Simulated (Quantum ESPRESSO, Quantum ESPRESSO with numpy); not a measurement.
# Ba2SeO (invented, CuAu-ordered zincblende type): |S| of electrons against n = N_ionised, fitted and tested on a withheld row

System: Ba2SeO (invented, CuAu-ordered zincblende type), 1 O, 1 Se and 2 Ba in the cell, space group P-4m2. Cell as run: a = 4.685, b = 4.685, c = 6.542 Å, angles 90.0, 90.0, 90.0°, 4 atoms. From the study “Ba2SeO (invented, CuAu-ordered zincblende type): polar coupling, polarons and model mobilities”.

Method: DFT PBE, scalar-relativistic, plane waves, GBRV ultrasoft pseudopotentials (Quantum ESPRESSO 7.5). Settings shared by all rows: cutoff 45 Ry, fixed occupations. The continuum model cannot tell whether a carrier traps itself on a few atoms, as holes do in many halides and oxides. Two models stand side by side: the polaron model dresses the carrier and counts polar modes alone, while the relaxation-time model keeps the bare mass and adds acoustic and impurity scattering, so their mobilities need not agree. Hellwarth's formula also reads low where kT is well under the phonon energy, by about 3kT/2ħω. These are closed-form models on parabolic, isotropic bands, good for trends.

Parabolic valleys; elastic rates added, polar scattering with in-scattering (Rode's ladder).

The table, with one value held back:

```tsv
n = N_ionised (cm⁻³)	|S| of electrons (μV/K)
1.000e15	943
1.000e16	?
1.000e17	551
1.000e18	364
1.000e19	192
1.000e20	65
```

**Question.** What |S| of electrons should the row at n = N_ionised = 1.000e16 cm⁻³ hold? Fit a suitable law to the other rows.

**Law.** For a non-degenerate semiconductor the Seebeck coefficient moves by (k/e) ln 10 = 198 μV/K for each decade of carriers, a straight line in log10 n. Only rows with |S| over 200 μV/K (a picked bound, near the onset of degeneracy) and past any maximum of |S| are used. In symbols, S = c0 + c1 log10 n, with |S| of electrons in μV/K.

**Fit.** Least squares on 3 rows: the means are 16.6667 for log10 n and 619.333 for the value; the sums about the means are Sxx = 4.66667 and Sxy = -902.667. So c1 = Sxy/Sxx = -193.43 and c0 = 619.333 − c1 × 16.6667 = 3843.14.

```tsv
n = N_ionised (cm⁻³)	log10 n	computed	fit	computed − fit
1.000e15	15	943	941.7	1.3
1.000e17	17	551	554.8	-3.8
1.000e18	18	364	361.4	2.6
```

The slope is -193 μV/K a decade, 97 % of the non-degenerate 198.

**Prediction.** At n = N_ionised = 1.000e16 cm⁻³, log10 n = 16, so the law predicts 748.3 μV/K. The computed value is 746 μV/K, 2.3 below the prediction (0.3 % of it). The row lies between fitted rows, so this is an interpolation.

Wall times in the study that this comes from, which may hold more runs than are used here (PBE, Ba2SeO, 4 atoms, cutoff 45 Ry), on shared hosts:

| program | run | k-mesh | dense mesh | hardware | runs | wall time |
| --- | --- | --- | --- | --- | --- | --- |
| Quantum ESPRESSO's pw.x | SCF | 4×4×4 | – | 4 MPI ranks of Arm Neoverse V1 | 1 | 22 s |
| Quantum ESPRESSO's pw.x | cell relaxation | 6×6×4 | – | 4 MPI ranks of Arm Neoverse V1 | 1 | 10 min |
| Quantum ESPRESSO's pw.x | SCF | 6×6×4 | – | 4 MPI ranks of Arm Neoverse V1 | 1 | 35 s |
| Quantum ESPRESSO's pw.x | states at fixed density | 12×12×10 | 12×12×10 | 4 MPI ranks of Arm Neoverse V1 | 1 | 96 s |
| Quantum ESPRESSO's pw.x | bands at fixed density | – | – | 4 MPI ranks of Arm Neoverse V1 | 10 | 3.1 to 94 s each |
| Quantum ESPRESSO's pw.x | relaxation of atoms | 4×4×4 | – | 4 MPI ranks of Arm Neoverse V1 | 6 | 83 s to 1.8 min each |
| Quantum ESPRESSO's ph.x | phonons by linear response | 6×6×4 | – | 4 MPI ranks of Arm Neoverse V1 | 1 | 15 min |
| Quantum ESPRESSO's dynmat.x | zone-centre modes, IR and Raman | 6×6×4 | – | 1 thread of Arm Neoverse V1 | 3 | 0.46 s each |

Each time is that of one step. Some steps read the files of earlier runs, which need not all be listed here.

[Launcher and loader lines and one remark on files are left out of these logs.]

[Logs are printed without paths, hosts, clocks, repeated set-up lines and the standing remarks that a program may print on its own settings, such as how far it seeks lower states.]

[Hosts, paths, dates, database ids (printed as entryN), source tags and the programs' standing remarks are cut or masked in the printed files.]
